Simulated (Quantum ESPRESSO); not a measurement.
# HfO2 (Fm-3m): modes at Γ and the response to a field, part 3 of 5

Which modes does HfO2 (Fm-3m) have at the zone centre?

Quantum ESPRESSO 7.5; DFT PBE, scalar-relativistic, plane waves, PseudoDojo norm-conserving pseudopotentials.

So far. Step 5 (Linear response at Γ): The acoustic modes at Γ come out as far as 1.5 cm⁻¹ from zero, where they should vanish, a small numerical error; the Born charges miss their sum rule by 5.1e-4 e, which is good. Step 6 (Zone-centre analysis): The rule moves no optical mode by more than 0.1 cm⁻¹.

**7. A frozen mode**

The atoms are moved along one mode, by 0.015 Å at most in any Cartesian component, and the restoring forces give its frequency without the response code: a check of the response kernel of this functional.

Input file frozen.in:

```
&control
   calculation = 'scf'
   prefix = 'x'
   outdir = './tmp'
   pseudo_dir = './pseudo'
   tprnfor = .true.
/
&system
   ibrav = 2
   celldm(1) = 9.6000921
   nat = 3
   ntyp = 2
   ecutwfc = 92.0
   occupations = 'fixed'
   nbnd = 14
/
&electrons
   conv_thr = 1.0d-11
   mixing_beta = 0.7
   electron_maxstep = 100
/
ATOMIC_SPECIES
 Hf    178.4900  Hf.upf
 O      15.9990  O.upf
ATOMIC_POSITIONS crystal
 Hf     0.000000000   0.000000000   0.000000000
 O      0.747089095   0.752910905   0.752994432
 O      0.252910905   0.247089095   0.247005568
K_POINTS automatic
 8 8 8 0 0 0
```

On the command line:

```
$ OMP_NUM_THREADS=1 mpirun -n 4 pw.x -nk 4 -in frozen.in > frozen.out
```

The program printed:

```text
[banner, memory and clock lines left out]
Program PWSCF v.7.5

     G-vector sticks info

     bravais-lattice index     =            2
     lattice parameter (alat)  =       9.6001  a.u.
     unit-cell volume          =     221.1904 (a.u.)^3
     number of atoms/cell      =            3
     number of atomic types    =            2
     number of electrons       =        24.00
     number of Kohn-Sham states=           14
     kinetic-energy cutoff     =      92.0000  Ry
     charge density cutoff     =     368.0000  Ry
     scf convergence threshold =      1.0E-11
     mixing beta               =       0.7000
     number of iterations used =            8  plain     mixing
     Exchange-correlation= PBE
                           (   1   4   3   4   0   0   0)

     celldm(1)=   9.600092  celldm(2)=   0.000000  celldm(3)=   0.000000
     celldm(4)=   0.000000  celldm(5)=   0.000000  celldm(6)=   0.000000

     crystal axes: (cart. coord. in units of alat)
               a(1) = (  -0.500000   0.000000   0.500000 )
               a(2) = (   0.000000   0.500000   0.500000 )
               a(3) = (  -0.500000   0.500000   0.000000 )

     reciprocal axes: (cart. coord. in units 2 pi/alat)
               b(1) = ( -1.000000 -1.000000  1.000000 )
               b(2) = (  1.000000  1.000000  1.000000 )
               b(3) = ( -1.000000  1.000000 -1.000000 )

     PseudoPot. # 1 for Hf read from file:
     ./pseudo/Hf.upf
     Pseudo is Norm-conserving + core correction, Zval = 12.0
     Using radial grid of 1656 points,  8 beta functions with:
                l(1) =   0
                l(2) =   0
                l(3) =   1
                l(4) =   1
                l(5) =   2
                l(6) =   2
                l(7) =   3
                l(8) =   3

     PseudoPot. # 2 for O  read from file:
     ./pseudo/O.upf
     Pseudo is Norm-conserving + core correction, Zval =  6.0
     Using radial grid of  936 points,  5 beta functions with:
                l(1) =   0
                l(2) =   0
                l(3) =   1
                l(4) =   1
                l(5) =   2

     atomic species   valence    mass     pseudopotential
     Hf               12.00   178.49000     Hf( 1.00)
     O                 6.00    15.99900     O ( 1.00)

      2 Sym. Ops., with inversion, found

   Cartesian axes

     site n.     atom                  positions (alat units)
         1        Hf     tau(   1) = (   0.0000000   0.0000000   0.0000000  )
         2        O      tau(   2) = (  -0.7500418   0.7529527   0.7500000  )
         3        O      tau(   3) = (  -0.2499582   0.2470473   0.2500000  )

     number of k points=   260

     Number of k-points >= 100: set verbosity='high' to print them.

     Dense  grid:    26469 G-vectors     FFT dimensions: (  45,  45,  45)

     Initial potential from superposition of free atoms

     starting charge      23.9981, renormalised to      24.0000
     Starting wfcs are   18 randomized atomic wfcs

     per-process dynamical memory:    71.2 Mb

     Self-consistent Calculation

     iteration #  1     ecut=    92.00 Ry     beta= 0.70
     Davidson diagonalization with overlap
     ethr =  1.00E-02,  avg # of iterations =  2.0

     total energy              =    -178.88816398 Ry
     estimated scf accuracy    <       1.08865325 Ry

     iteration #  2     ecut=    92.00 Ry     beta= 0.70
     Davidson diagonalization with overlap
     ethr =  4.54E-03,  avg # of iterations =  4.0

     total energy              =    -179.11813446 Ry
     estimated scf accuracy    <       1.50495836 Ry

     iteration #  3     ecut=    92.00 Ry     beta= 0.70
     Davidson diagonalization with overlap
     ethr =  4.54E-03,  avg # of iterations =  2.4

     total energy              =    -179.38722336 Ry
     estimated scf accuracy    <       0.01404161 Ry

     iteration #  4     ecut=    92.00 Ry     beta= 0.70
     Davidson diagonalization with overlap
     ethr =  5.85E-05,  avg # of iterations =  5.3

     total energy              =    -179.40453813 Ry
     estimated scf accuracy    <       0.06995128 Ry

     iteration #  5     ecut=    92.00 Ry     beta= 0.70
     Davidson diagonalization with overlap
     ethr =  5.85E-05,  avg # of iterations =  3.3

     total energy              =    -179.41958632 Ry
     estimated scf accuracy    <       0.00485352 Ry

     iteration #  6     ecut=    92.00 Ry     beta= 0.70
     Davidson diagonalization with overlap
     ethr =  2.02E-05,  avg # of iterations =  4.1

     total energy              =    -179.40189770 Ry
     estimated scf accuracy    <       0.03851151 Ry

     iteration #  7     ecut=    92.00 Ry     beta= 0.70
     Davidson diagonalization with overlap
     ethr =  2.02E-05,  avg # of iterations =  5.0

     total energy              =    -179.41139706 Ry
     estimated scf accuracy    <       0.00099988 Ry

     iteration #  8     ecut=    92.00 Ry     beta= 0.70
     Davidson diagonalization with overlap
     ethr =  4.17E-06,  avg # of iterations =  1.4

     total energy              =    -179.41096403 Ry
     estimated scf accuracy    <       0.00082355 Ry

     iteration #  9     ecut=    92.00 Ry     beta= 0.70
     Davidson diagonalization with overlap
     ethr =  3.43E-06,  avg # of iterations =  2.9

     total energy              =    -179.41120425 Ry
     estimated scf accuracy    <       0.00002062 Ry

     iteration # 10     ecut=    92.00 Ry     beta= 0.70
     Davidson diagonalization with overlap
     ethr =  8.59E-08,  avg # of iterations =  3.6

     total energy              =    -179.41120691 Ry
     estimated scf accuracy    <       0.00001553 Ry

     iteration # 11     ecut=    92.00 Ry     beta= 0.70
     Davidson diagonalization with overlap
     ethr =  6.47E-08,  avg # of iterations =  1.0

     total energy              =    -179.41120480 Ry
     estimated scf accuracy    <       0.00000574 Ry

     iteration # 12     ecut=    92.00 Ry     beta= 0.70
     Davidson diagonalization with overlap
     ethr =  2.39E-08,  avg # of iterations =  3.1

     total energy              =    -179.41120631 Ry
     estimated scf accuracy    <          3.9E-09 Ry

     iteration # 13     ecut=    92.00 Ry     beta= 0.70
     Davidson diagonalization with overlap
     ethr =  1.64E-11,  avg # of iterations =  7.0

     total energy              =    -179.41120636 Ry
     estimated scf accuracy    <       0.00000016 Ry

     iteration # 14     ecut=    92.00 Ry     beta= 0.70
     Davidson diagonalization with overlap
     ethr =  1.64E-11,  avg # of iterations =  5.0

     total energy              =    -179.41120636 Ry
     estimated scf accuracy    <       0.00000003 Ry

     iteration # 15     ecut=    92.00 Ry     beta= 0.70
     Davidson diagonalization with overlap
     ethr =  1.64E-11,  avg # of iterations =  3.6

     total energy              =    -179.41120636 Ry
     estimated scf accuracy    <          1.0E-09 Ry

     iteration # 16     ecut=    92.00 Ry     beta= 0.70
     Davidson diagonalization with overlap
     ethr =  4.17E-12,  avg # of iterations =  3.6

     total energy              =    -179.41120636 Ry
     estimated scf accuracy    <          1.7E-10 Ry

     iteration # 17     ecut=    92.00 Ry     beta= 0.70
     Davidson diagonalization with overlap
     ethr =  6.95E-13,  avg # of iterations =  2.0

     total energy              =    -179.41120636 Ry
     estimated scf accuracy    <          2.1E-10 Ry

     iteration # 18     ecut=    92.00 Ry     beta= 0.70
     Davidson diagonalization with overlap
     ethr =  6.95E-13,  avg # of iterations =  1.7

     total energy              =    -179.41120636 Ry
     estimated scf accuracy    <          7.4E-11 Ry

     iteration # 19     ecut=    92.00 Ry     beta= 0.70
     Davidson diagonalization with overlap
     ethr =  3.08E-13,  avg # of iterations =  2.5

     total energy              =    -179.41120636 Ry
     estimated scf accuracy    <          1.1E-11 Ry

     iteration # 20     ecut=    92.00 Ry     beta= 0.70
     Davidson diagonalization with overlap
     ethr =  1.00E-13,  avg # of iterations =  2.6

     End of self-consistent calculation

     Number of k-points >= 100: set verbosity='high' to print the bands.

     highest occupied, lowest unoccupied level (ev):    12.2739   16.0929

!    total energy              =    -179.41120636 Ry
     estimated scf accuracy    <          6.2E-14 Ry

     The total energy is the sum of the following terms:
     one-electron contribution =     -26.37639525 Ry
     hartree contribution      =      27.79022801 Ry
     xc contribution           =     -45.44024946 Ry
     ewald contribution        =    -135.38478966 Ry

     convergence has been achieved in  20 iterations

     Forces acting on atoms (cartesian axes, Ry/au):

     atom    1 type  1   force =     0.00000000    0.00000000    0.00000000
     atom    2 type  2   force =     0.00015608   -0.01104687   -0.00000503
     atom    3 type  2   force =    -0.00015608    0.01104687    0.00000503

     Total force =     0.015624     Total SCF correction =     0.000000

     XML data file, charge density, pseudopotentials, collected wavefunctions
```

It took 2.4 min on 4 MPI ranks of Arm Neoverse V1, shared host.

Numbers from this step:

| Quantity | Value |
| --- | --- |
| gap on the k-mesh | 3.819 eV |
| frequency from the forces | 567.3 cm⁻¹ |
| frequency from linear response | 567 cm⁻¹ |

The forces give 567.3 cm⁻¹ against 567.0 cm⁻¹ from linear response after the sum rule.

**8. A frozen mode**

The atoms are moved along one mode, by 0.015 Å at most in any Cartesian component, and the restoring forces give its frequency without the response code: a check of the response kernel of this functional.

frozen.in: that of step 7 with these lines changed.

```diff
@@ -25,5 +25,5 @@
 ATOMIC_POSITIONS crystal
- Hf     0.000000000   0.000000000   0.000000000
- O      0.747089095   0.752910905   0.752994432
- O      0.252910905   0.247089095   0.247005568
+ Hf    -0.000288363  -0.000770220   0.000270950
+ O      0.751608951   0.754296386   0.748488318
+ O      0.251608951   0.254296386   0.248488318
 K_POINTS automatic
```

The program printed:

```text
[banner, memory and clock lines left out]
Program PWSCF v.7.5

     G-vector sticks info

     bravais-lattice index     =            2
     lattice parameter (alat)  =       9.6001  a.u.
     unit-cell volume          =     221.1904 (a.u.)^3
     number of atoms/cell      =            3
     number of atomic types    =            2
     number of electrons       =        24.00
     number of Kohn-Sham states=           14
     kinetic-energy cutoff     =      92.0000  Ry
     charge density cutoff     =     368.0000  Ry
     scf convergence threshold =      1.0E-11
     mixing beta               =       0.7000
     number of iterations used =            8  plain     mixing
     Exchange-correlation= PBE
                           (   1   4   3   4   0   0   0)

     celldm(1)=   9.600092  celldm(2)=   0.000000  celldm(3)=   0.000000
     celldm(4)=   0.000000  celldm(5)=   0.000000  celldm(6)=   0.000000

     crystal axes: (cart. coord. in units of alat)
               a(1) = (  -0.500000   0.000000   0.500000 )
               a(2) = (   0.000000   0.500000   0.500000 )
               a(3) = (  -0.500000   0.500000   0.000000 )

     reciprocal axes: (cart. coord. in units 2 pi/alat)
               b(1) = ( -1.000000 -1.000000  1.000000 )
               b(2) = (  1.000000  1.000000  1.000000 )
               b(3) = ( -1.000000  1.000000 -1.000000 )

     PseudoPot. # 1 for Hf read from file:
     ./pseudo/Hf.upf
     Pseudo is Norm-conserving + core correction, Zval = 12.0
     Using radial grid of 1656 points,  8 beta functions with:
                l(1) =   0
                l(2) =   0
                l(3) =   1
                l(4) =   1
                l(5) =   2
                l(6) =   2
                l(7) =   3
                l(8) =   3

     PseudoPot. # 2 for O  read from file:
     ./pseudo/O.upf
     Pseudo is Norm-conserving + core correction, Zval =  6.0
     Using radial grid of  936 points,  5 beta functions with:
                l(1) =   0
                l(2) =   0
                l(3) =   1
                l(4) =   1
                l(5) =   2

     atomic species   valence    mass     pseudopotential
     Hf               12.00   178.49000     Hf( 1.00)
     O                 6.00    15.99900     O ( 1.00)

     No symmetry found

   Cartesian axes

     site n.     atom                  positions (alat units)
         1        Hf     tau(   1) = (   0.0000087  -0.0002496  -0.0005293  )
         2        O      tau(   2) = (  -0.7500486   0.7513924   0.7529527  )
         3        O      tau(   3) = (  -0.2500486   0.2513924   0.2529527  )

     number of k points=   260

     Number of k-points >= 100: set verbosity='high' to print them.

     Dense  grid:    26469 G-vectors     FFT dimensions: (  45,  45,  45)

     Initial potential from superposition of free atoms

     starting charge      23.9981, renormalised to      24.0000
     Starting wfcs are   18 randomized atomic wfcs

     per-process dynamical memory:    69.3 Mb

     Self-consistent Calculation

     iteration #  1     ecut=    92.00 Ry     beta= 0.70
     Davidson diagonalization with overlap
     ethr =  1.00E-02,  avg # of iterations =  2.0

     total energy              =    -178.88838097 Ry
     estimated scf accuracy    <       1.08853714 Ry

     iteration #  2     ecut=    92.00 Ry     beta= 0.70
     Davidson diagonalization with overlap
     ethr =  4.54E-03,  avg # of iterations =  4.0

     total energy              =    -179.11879028 Ry
     estimated scf accuracy    <       1.50354209 Ry

     iteration #  3     ecut=    92.00 Ry     beta= 0.70
     Davidson diagonalization with overlap
     ethr =  4.54E-03,  avg # of iterations =  2.3

     total energy              =    -179.38732583 Ry
     estimated scf accuracy    <       0.01415041 Ry

     iteration #  4     ecut=    92.00 Ry     beta= 0.70
     Davidson diagonalization with overlap
     ethr =  5.90E-05,  avg # of iterations =  5.3

     total energy              =    -179.40477141 Ry
     estimated scf accuracy    <       0.07036713 Ry

     iteration #  5     ecut=    92.00 Ry     beta= 0.70
     Davidson diagonalization with overlap
     ethr =  5.90E-05,  avg # of iterations =  3.4

     total energy              =    -179.42003310 Ry
     estimated scf accuracy    <       0.00491212 Ry

     iteration #  6     ecut=    92.00 Ry     beta= 0.70
     Davidson diagonalization with overlap
     ethr =  2.05E-05,  avg # of iterations =  4.1

     total energy              =    -179.40202953 Ry
     estimated scf accuracy    <       0.03946154 Ry

     iteration #  7     ecut=    92.00 Ry     beta= 0.70
     Davidson diagonalization with overlap
     ethr =  2.05E-05,  avg # of iterations =  5.0

     total energy              =    -179.41163349 Ry
     estimated scf accuracy    <       0.00091495 Ry

     iteration #  8     ecut=    92.00 Ry     beta= 0.70
     Davidson diagonalization with overlap
     ethr =  3.81E-06,  avg # of iterations =  1.6

     total energy              =    -179.41125056 Ry
     estimated scf accuracy    <       0.00077761 Ry

     iteration #  9     ecut=    92.00 Ry     beta= 0.70
     Davidson diagonalization with overlap
     ethr =  3.24E-06,  avg # of iterations =  2.8

     total energy              =    -179.41145009 Ry
     estimated scf accuracy    <       0.00000319 Ry

     iteration # 10     ecut=    92.00 Ry     beta= 0.70
     Davidson diagonalization with overlap
     ethr =  1.33E-08,  avg # of iterations =  5.3

     total energy              =    -179.41145326 Ry
     estimated scf accuracy    <       0.00002531 Ry

     iteration # 11     ecut=    92.00 Ry     beta= 0.70
     Davidson diagonalization with overlap
     ethr =  1.33E-08,  avg # of iterations =  3.3

     total energy              =    -179.41145298 Ry
     estimated scf accuracy    <       0.00000491 Ry

     iteration # 12     ecut=    92.00 Ry     beta= 0.70
     Davidson diagonalization with overlap
     ethr =  1.33E-08,  avg # of iterations =  3.1

     total energy              =    -179.41145367 Ry
     estimated scf accuracy    <       0.00000022 Ry

     iteration # 13     ecut=    92.00 Ry     beta= 0.70
     Davidson diagonalization with overlap
     ethr =  9.30E-10,  avg # of iterations =  4.1

     total energy              =    -179.41145381 Ry
     estimated scf accuracy    <          6.1E-09 Ry

     iteration # 14     ecut=    92.00 Ry     beta= 0.70
     Davidson diagonalization with overlap
     ethr =  2.54E-11,  avg # of iterations =  4.9

     total energy              =    -179.41145380 Ry
     estimated scf accuracy    <       0.00000008 Ry

     iteration # 15     ecut=    92.00 Ry     beta= 0.70
     Davidson diagonalization with overlap
     ethr =  2.54E-11,  avg # of iterations =  3.8

     total energy              =    -179.41145380 Ry
     estimated scf accuracy    <       0.00000002 Ry

     iteration # 16     ecut=    92.00 Ry     beta= 0.70
     Davidson diagonalization with overlap
     ethr =  2.54E-11,  avg # of iterations =  3.5

     total energy              =    -179.41145380 Ry
     estimated scf accuracy    <          3.1E-10 Ry

     iteration # 17     ecut=    92.00 Ry     beta= 0.70
     Davidson diagonalization with overlap
     ethr =  1.27E-12,  avg # of iterations =  4.0

     total energy              =    -179.41145380 Ry
     estimated scf accuracy    <          4.0E-11 Ry

     iteration # 18     ecut=    92.00 Ry     beta= 0.70
     Davidson diagonalization with overlap
     ethr =  1.67E-13,  avg # of iterations =  3.3

     End of self-consistent calculation

     Number of k-points >= 100: set verbosity='high' to print the bands.

     highest occupied, lowest unoccupied level (ev):    12.2726   16.0956

!    total energy              =    -179.41145380 Ry
     estimated scf accuracy    <          1.6E-12 Ry

     The total energy is the sum of the following terms:
     one-electron contribution =     -26.37489522 Ry
     hartree contribution      =      27.78923539 Ry
     xc contribution           =     -45.44034579 Ry
     ewald contribution        =    -135.38544818 Ry

     convergence has been achieved in  18 iterations

     Forces acting on atoms (cartesian axes, Ry/au):

     atom    1 type  1   force =    -0.00005300    0.00151756    0.00321644
     atom    2 type  2   force =     0.00014700   -0.00076298   -0.00161022
     atom    3 type  2   force =    -0.00009400   -0.00075459   -0.00160622

     Total force =     0.004360     Total SCF correction =     0.000000

     XML data file, charge density, pseudopotentials, collected wavefunctions
```

The job ended after 2.2 min (4 MPI ranks; 8.8 min of CPU time).

Read from the output:

```
gap on the k-mesh              : 3.823 eV
frequency from the forces      : 216.5 cm⁻¹
frequency from linear response : 216 cm⁻¹
```

The forces give 216.5 cm⁻¹ against 216.0 cm⁻¹ from linear response after the sum rule.

**9. The LO-TO splitting (1 0 0)**

A longitudinal polar mode sets up a macroscopic field that stiffens it; the term hangs on the direction from which q goes to zero.

Input file dynmat.in:

```
&input
   fildyn = 'g.dyn'
   asr = 'simple'
   fileig = 'dynmat.eig'
   q(1) = 1.0
   q(2) = 0.0
   q(3) = 0.0
/
```

On the command line:

```
$ dynmat.x -in dynmat.in > dynmat.out
```

The program printed:

```text
[banner, memory and clock lines left out]
Program DYNMAT v.7.5

     Reading Dynamical Matrix from file g.dyn
     ...Force constants read
     ...epsilon and Z* read

     Polarizability (A^3 units)
     multiply by 0.418723 for Clausius-Mossotti correction
        10.862677   -0.000000   -0.000000
        -0.000000   10.862677    0.000000
        -0.000000    0.000000   10.862677

     IR activities are in (D/A)^2/amu units

# mode   [cm-1]    [THz]      IR
    1     -0.00   -0.0000    0.0000
    2     -0.00   -0.0000    0.0000
    3      0.00    0.0000    0.0000
    4    216.04    6.4767   25.7139
    5    216.04    6.4767   25.7139
    6    567.02   16.9987    0.0000
    7    567.02   16.9987    0.0000
    8    567.02   16.9987    0.0000
    9    608.81   18.2516   25.7139

[end of the log left out, with the tail of the file of modes that dynmat.x writes under the same name]
```

Wall time 0.45 s (1 thread).

This step gave:

```yaml
highest_mode_moved_by_the_lo_to_term: 608.8 cm⁻¹
```

Zone-centre frequencies as printed; negative means imaginary. Modes:

```csv
mode,frequency (cm⁻¹)
1,0
2,0
3,0
4,216
5,216
6,567
7,567
8,567
9,608.8
```

The field moves one mode, from 216 to 609 cm⁻¹; the others stay.

(Continued in part 4 of 5.)

[Host names and launcher messages were left out of these logs when they were recorded.]

[Logs are printed without paths, hosts, clocks, repeated set-up lines and the standing remarks that a program may print on its own settings, such as how far it seeks lower states.]

[Hosts, paths, dates, database ids (printed as entryN), source tags and the programs' standing remarks are cut or masked in the printed files.]
